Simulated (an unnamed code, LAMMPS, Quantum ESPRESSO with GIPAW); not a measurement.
# NMR parameters of a model of aluminosilicate glass, Si3Al4Sr2K4O16

Wanted: shifts and quadrupolar couplings for each kind of site, and the spectra that follow. The system is an aluminosilicate glass of 29 atoms, Si3Al4Sr2K4O16.

Most raw output is cut from this account.

## 1. A classical quench

A glass has no crystal structure to start from, so one is made by melting and cooling. A pair potential does this in seconds, where DFT would need days.

3 SiO2, 2 Al2O3, 2 SrO and 2 K2O are placed at random in a cube, melted at 3500 K and cooled at 20 K/ps under a pair potential with partial charges, then annealed from 600 K and put through a short minimisation. The parameters are a working set for making starting structures, not a validated force field for this composition.

File glass.data:

```
glass

29 atoms
5 atom types

0 7.5654 xlo xhi
0 7.5654 ylo yhi
0 7.5654 zlo zhi

Masses

1 28.085 # Si
2 26.982 # Al
3 87.620 # Sr
4 39.098 # K
5 15.999 # O

Atoms # charge

1 1 2.4000 2.2623 7.1784 2.0165
2 1 2.4000 4.2552 0.3076 2.7429
3 1 2.4000 3.3800 3.8527 1.5154
4 2 1.8000 5.7486 0.6654 3.9521
5 2 1.8000 0.7651 3.6141 7.3259
6 2 1.8000 3.0857 1.0638 5.0082
7 2 1.8000 5.4296 5.5001 6.4956
8 3 1.2000 2.5027 2.6666 0.1312
9 3 1.2000 5.3143 3.7408 4.1088
10 4 0.6000 3.3761 2.5325 3.8191
11 4 0.6000 7.4196 1.3437 3.9473
12 4 0.6000 6.0405 1.0744 0.9169
13 4 0.6000 1.1301 5.9827 6.3479
14 5 -1.2000 0.2142 4.8781 2.7040
15 5 -1.2000 2.0249 3.2794 5.5021
16 5 -1.2000 2.7948 1.5211 1.6833
17 5 -1.2000 4.0983 0.0108 0.9294
18 5 -1.2000 5.9581 6.3997 3.4945
19 5 -1.2000 2.8239 5.7226 0.5777
20 5 -1.2000 6.9182 1.5719 5.7890
21 5 -1.2000 2.7718 6.6534 6.4876
22 5 -1.2000 3.6065 4.8720 3.6553
23 5 -1.2000 0.8383 7.2519 3.7344
24 5 -1.2000 7.3388 3.7953 5.1487
25 5 -1.2000 6.9854 4.9603 0.5379
26 5 -1.2000 0.3134 2.7954 2.8899
27 5 -1.2000 6.9474 6.3896 5.9698
28 5 -1.2000 4.6278 0.6768 6.6501
29 5 -1.2000 4.6620 2.1574 0.1919
```

File in.glass:

```
units metal
atom_style charge
boundary p p p
read_data glass.data
pair_style hybrid/overlay coul/dsf 0.25 8.0 pedone 5.5
pair_coeff * * coul/dsf
pair_coeff 1 1 pedone 0 1 1 20 # Si-Si
pair_coeff 1 2 pedone 0 1 1 20 # Si-Al
pair_coeff 1 3 pedone 0 1 1 20 # Si-Sr
pair_coeff 1 4 pedone 0 1 1 20 # Si-K
pair_coeff 1 5 pedone 0.340554 2.0067 2.1 1 # Si-O
pair_coeff 2 2 pedone 0 1 1 20 # Al-Al
pair_coeff 2 3 pedone 0 1 1 20 # Al-Sr
pair_coeff 2 4 pedone 0 1 1 20 # Al-K
pair_coeff 2 5 pedone 0.361581 1.900442 2.164818 0.9 # Al-O
pair_coeff 3 3 pedone 0 1 1 20 # Sr-Sr
pair_coeff 3 4 pedone 0 1 1 20 # Sr-K
pair_coeff 3 5 pedone 0.019623 1.886 3.32833 3 # Sr-O
pair_coeff 4 4 pedone 0 1 1 20 # K-K
pair_coeff 4 5 pedone 0.011612 2.062605 3.305308 5 # K-O
pair_coeff 5 5 pedone 0.042395 1.379316 3.618701 22 # O-O
neigh_modify every 1 delay 0 check yes one 4000
minimize 1e-6 1e-6 300 3000
reset_timestep 0
timestep 0.001
velocity all create 3500 221 mom yes rot yes
thermo_style custom step temp pe press vol density
thermo 5000
fix 1 all nvt temp 3500 3500 0.1
run 20000
unfix 1
timestep 0.002
thermo 6666
dump 1 all custom 16000 quench.dump id type xs ys zs
dump_modify 1 sort id
fix 2 all nvt temp 3500 300 0.1
run 80000
unfix 2
undump 1
thermo 2500
fix 3 all npt temp 600 300 0.1 iso 1.0 1.0 1.0
run 15000
unfix 3
fix 4 all box/relax iso 0.0
minimize 1e-10 1e-8 2000 20000
write_dump all custom final.dump id type xs ys zs modify sort id
```

Command:

```console
$ lmp -in in.glass -log none -nocite
```

## 2. DFT relaxation

NMR parameters follow bond lengths and angles closely, so the start is relaxed by DFT first. The cell keeps its cubic shape and may change its volume.

This step: DFT, PBE, plane-wave PAW, default files, scalar-relativistic, relaxation (unnamed code).

File input.yaml:

```yaml
crystal:
  lattice:
    - [7.4268207847, 0.0, 0.0]
    - [0.0, 7.4268207847, 0.0]
    - [0.0, 0.0, 7.4268207847]
  atoms:
    - { symbol: Si, position: [0.248212, 0.715299, 0.043135] }
    - { symbol: Si, position: [0.480529, 0.053818, 0.102915] }
    - { symbol: Si, position: [0.042592, 0.842548, 0.700497] }
    - { symbol: Al, position: [0.760072, 0.105348, 0.812332] }
    - { symbol: Al, position: [0.118144, 0.567927, 0.393594] }
    - { symbol: Al, position: [0.803636, 0.366396, 0.513241] }
    - { symbol: Al, position: [0.479892, 0.456777, 0.249248] }
    - { symbol: Sr, position: [0.964066, 0.063944, 0.276707] }
[... 17 atom lines left out ...]
    - { symbol: O, position: [0.856703, 0.881065, 0.804052] }
    - { symbol: O, position: [0.152997, 0.011567, 0.652659] }
    - { symbol: O, position: [0.015615, 0.732289, 0.519] }
    - { symbol: O, position: [0.419458, 0.236905, 0.198885] }
  symmetry: { detect: false }
kpoints:
  mp_grid: { grid: [2, 2, 2] }
scf:
  occupations: { method: fermi_dirac, width: 0.05 }
hamiltonian:
  xc: pbe
output:
  forces: true
  stress: true
relax:
  f_tol: 0.04
  max_steps: 100
  escape_saddle: false
  cell: { stress_tol: 0.6, fix: [shape] }
```

Command:

```console
$ dft run input.yaml --threads 4 --pin off --max-ram 8192MiB --backend cpu --events-out ev --progress --plain --runs-dir out
```

Wall time 1.7 min (4 threads of Arm Neoverse V2, shared host); peak memory 1.5 GiB; 6.5 min of CPU time.

The steps of the relaxation:

| step | energy less that of the first step (eV) | largest force component (eV/Å) | pressure (GPa) | volume (Å³) |
| --- | --- | --- | --- | --- |
| 1 | 0.0000 | 4.9247 | 9.61 | 409.65 |
| 2 | -2.3219 | 1.1436 | 5.61 | 417.81 |
| 3 | -3.0093 | 0.6163 | 0.83 | 434.95 |
| 4 | -3.2223 | 0.4314 | 0.17 | 438.47 |
| 5 | -3.3448 | 0.3565 | -0.75 | 443.22 |
| 6 | -3.4314 | 0.3520 | -0.18 | 446.85 |
| 7 | -3.4642 | 0.2567 | -0.05 | 447.87 |
| 8 | -3.4237 | 0.3535 | -0.52 | 456.87 |
| 9 | -3.4882 | 0.1390 | 0.30 | 449.55 |
| 10 | -3.4957 | 0.0904 | 0.14 | 449.59 |
| 11 | -3.4961 | 0.0419 | -0.02 | 450.81 |
| 12 | -3.4979 | 0.0295 | 0.02 | 450.35 |
| 13* | -3.6860 | 0.0289 | 0.70 | 450.35 |
| 14 | -3.6758 | 0.0780 | 0.02 | 458.33 |
| 15 | -3.6808 | 0.0675 | -0.04 | 458.64 |
| 16 | -3.6819 | 0.0365 | -0.02 | 458.67 |
| 17* | -3.7059 | 0.0366 | 0.01 | 458.67 |

Relaxation steps marked * repeat the geometry before them on a plane-wave basis chosen anew for their cell, so energy and pressure can jump there. Relaxation step 8 was tried and not accepted.

| cell as run | before | after | change |
| --- | --- | --- | --- |
| a (Å) | 7.427 | 7.712 | +3.8 % |
| b (Å) | 7.427 | 7.712 | +3.8 % |
| c (Å) | 7.427 | 7.712 | +3.8 % |
| volume (Å³/atom) | 14.13 | 15.82 | +12.0 % |

The atoms that moved most (Å, as changes of fractional coordinates times the final cell):

| atom | dx | dy | dz | length |
| --- | --- | --- | --- | --- |
| Sr8 | -0.547 | 0.770 | -0.327 | 0.999 |
| K11 | 0.024 | -0.757 | -0.530 | 0.924 |
| K10 | 0.668 | 0.104 | -0.203 | 0.707 |
| O27 | 0.351 | -0.015 | 0.466 | 0.583 |
| O21 | -0.043 | -0.541 | 0.097 | 0.551 |
| O28 | 0.451 | 0.005 | 0.270 | 0.525 |
| O29 | -0.158 | -0.011 | -0.416 | 0.445 |
| O20 | -0.075 | 0.399 | -0.070 | 0.412 |

The relaxed structure:

```cif
data_structure
_symmetry_space_group_name_H-M 'P 1'
_symmetry_Int_Tables_number 1
_cell_length_a 7.7120
_cell_length_b 7.7120
_cell_length_c 7.7120
_cell_angle_alpha 90.000
_cell_angle_beta 90.000
_cell_angle_gamma 90.000
_cell_volume 458.67
loop_
_atom_site_label
_atom_site_type_symbol
_atom_site_fract_x
_atom_site_fract_y
_atom_site_fract_z
_atom_site_occupancy
Si1 Si 0.24699 0.71689 0.07183 1
Si2 Si 0.48361 0.04654 0.08609 1
Si3 Si 0.07251 0.84954 0.73221 1
Al4 Al 0.76668 0.10417 0.80498 1
Al5 Al 0.12872 0.55866 0.41638 1
Al6 Al 0.77345 0.38631 0.52590 1
Al7 Al 0.46575 0.43590 0.23989 1
Sr8 Sr 0.89318 0.16374 0.23432 1
Sr9 Sr 0.80702 0.56662 0.95920 1
K10 K 0.75820 0.78649 0.44674 1
K11 K 0.40392 0.12966 0.49448 1
K12 K 0.44598 0.72602 0.69478 1
K13 K 0.20624 0.30876 0.84016 1
O14 O 0.55251 0.04882 0.88500 1
O15 O 0.14955 0.69998 0.87956 1
O16 O 0.73736 0.16539 0.58426 1
O17 O 0.42086 0.59180 0.06890 1
O18 O 0.63490 0.98536 0.21749 1
O19 O 0.87156 0.25488 0.94359 1
O20 O 0.71100 0.53764 0.67766 1
O21 O 0.34581 0.49356 0.42471 1
O22 O 0.68557 0.42416 0.30255 1
O23 O 0.09381 0.64916 0.20226 1
O24 O 0.30625 0.91759 0.10834 1
O25 O 0.99487 0.38148 0.45421 1
O26 O 0.87432 0.89196 0.80131 1
O27 O 0.19854 0.00959 0.71304 1
O28 O 0.07408 0.73294 0.55398 1
O29 O 0.39898 0.23551 0.14491 1
```

## 3. Field gradients

Nuclei with spin above ½ feel the field gradient, which sets the width and offset of their lines. It is a ground-state property, so one SCF run gives it.

This step: DFT, PBE, plane waves, default PAW files, scalar-relativistic, field gradients, on the relaxed atoms.

File input.yaml:

```yaml
crystal:
  lattice:
    - [7.71201878, 0.0, 0.0]
    - [0.0, 7.71201878, 0.0]
    - [0.0, 0.0, 7.71201878]
  atoms:
    - { symbol: Si, position: [0.24698978, 0.71688758, 0.07182801] }
    - { symbol: Si, position: [0.48360794, 0.04653937, 0.08609307] }
[... 21 atom lines left out ...]
    - { symbol: O, position: [0.30625052, 0.91759472, 0.10833638] }
    - { symbol: O, position: [-0.00512523, 0.38147899, 0.4542105] }
    - { symbol: O, position: [0.87431709, 0.89196391, 0.80131279] }
    - { symbol: O, position: [0.19853688, 0.00958991, 0.71303798] }
    - { symbol: O, position: [0.0740751, 0.73294099, 0.5539752] }
    - { symbol: O, position: [0.39898152, 0.23550581, 0.14491253] }
  symmetry: { detect: false }
kpoints:
  mp_grid: { grid: [2, 2, 2] }
scf:
  occupations: { method: fixed }
hamiltonian:
  xc: pbe
  pseudopotentials: { kind: paw, frozen_core: stored }
output:
  forces: true
  stress: true
  efg:
    quadrupole_moments_barn: { Al: 0.1466, Sr: 0.305, K: 0.0603, O: -0.02558 }
```

Command:

```console
$ dft run input.yaml --threads 2 --pin off --max-ram 5120MiB --backend cpu --events-out ev --progress --plain --runs-dir out
```

It took 16 s on 2 threads; peak memory 1.1 GiB.

The largest coupling is 75.3 MHz, on Sr8 (Sr[5]).

## 4. The SCF step for GIPAW

The magnetic response is built on the occupied wave functions of its own program, converged tightly since errors pass straight into the currents. One k-point at (¼, ¼, ¼) stands for the zone, which converges faster than Γ at the same cost.

A patched development version of Quantum ESPRESSO. The PAW files were made with ld1.x from the pslibrary 1.0.0 recipes, with GIPAW reconstruction switched on.

File scf.in:

```
&control
  calculation = 'scf'
  prefix = 'x'
  outdir = './tmp/'
  pseudo_dir = './'
/
&system
  ibrav = 0
  nat = 29
  ntyp = 5
  ecutwfc = 50
  ecutrho = 330
  nbnd = 88
  nosym = .true.
/
&electrons
  conv_thr = 1.0d-09
  mixing_beta = 0.7
  electron_maxstep = 100
/
ATOMIC_SPECIES
  Si 28.085 Si.pbe-n-kjpaw_psl.1.0.0-gipaw.UPF
  Al 26.982 Al.pbe-n-kjpaw_psl.1.0.0-gipaw.UPF
  Sr 87.620 Sr.pbe-spn-kjpaw_psl.1.0.0-gipaw.UPF
  K 39.098 K.pbe-spn-kjpaw_psl.1.0.0-gipaw.UPF
  O 15.999 O.pbe-n-kjpaw_psl.1.0.0-gipaw.UPF
CELL_PARAMETERS angstrom
  7.71201878 -0.00000000 -0.00000000
  -0.00000000 7.71201878 -0.00000000
  -0.00000000 -0.00000000 7.71201878
ATOMIC_POSITIONS crystal
  Si 0.24698978 0.71688758 0.07182801
  Si 0.48360794 0.04653937 0.08609307
  Si 0.07250577 0.84953856 0.73220649
  Al 0.76668411 0.10416601 0.80498275
  Al 0.12871524 0.55865852 0.41638034
  Al 0.77344768 0.38630574 0.52589737
  Al 0.46574960 0.43589945 0.23989183
  Sr 0.89317680 0.16373894 0.23431808
[... 17 atom lines left out ...]
  O 0.87431709 0.89196391 0.80131279
  O 0.19853688 0.00958991 0.71303798
  O 0.07407510 0.73294099 0.55397520
  O 0.39898152 0.23550581 0.14491253
K_POINTS crystal
  1
  0.25 0.25 0.25 1
```

Command:

```console
$ mpirun -np 4 pw.x -in scf.in > scf.out
```

## 5. Magnetic response

Linear response to a magnetic field of long wavelength gives the induced current, and from it the shielding tensor of every atom at once.

File nmr.in:

```
&inputgipaw
  job = 'nmr'
  prefix = 'x'
  tmp_dir = './tmp/'
  restart_mode = 'from_scratch'
  verbosity = 'low'
  q_gipaw = 0.01
  spline_ps = .true.
  conv_threshold = 1.0d-12
  use_nmr_macroscopic_shape = .false.
  pawproj(1) = .true.
  pawproj(2) = .true.
  pawproj(3) = .true.
  pawproj(4) = .true.
  pawproj(5) = .true.
/
```

Command:

```console
$ mpirun -np 4 gipaw.x -in nmr.in > nmr.out
```

This build of gipaw.x prints that it isn't audited and that its numbers are no references by themselves.

The f-sum rule, a check on cutoff and mesh, is missed by at most 0.062 electrons on its diagonal, or 0.002 an atom. Its off-diagonal terms don't vanish on a single k-point.

[end of part 1 of 2]

[Logs are printed without paths, hosts, clocks, repeated set-up lines and the standing remarks that a program may print on its own settings, such as how far it seeks lower states.]

[Hosts, paths, dates, database ids (printed as entryN), source tags and the programs' standing remarks are cut or masked in the printed files.]

[Where a shifted k mesh is named, it is that of the shielding runs; field gradients and relaxations by the unnamed code can have run on the unshifted mesh.]

[This study's Quantum ESPRESSO runs used a patched development version (8.0dev).]
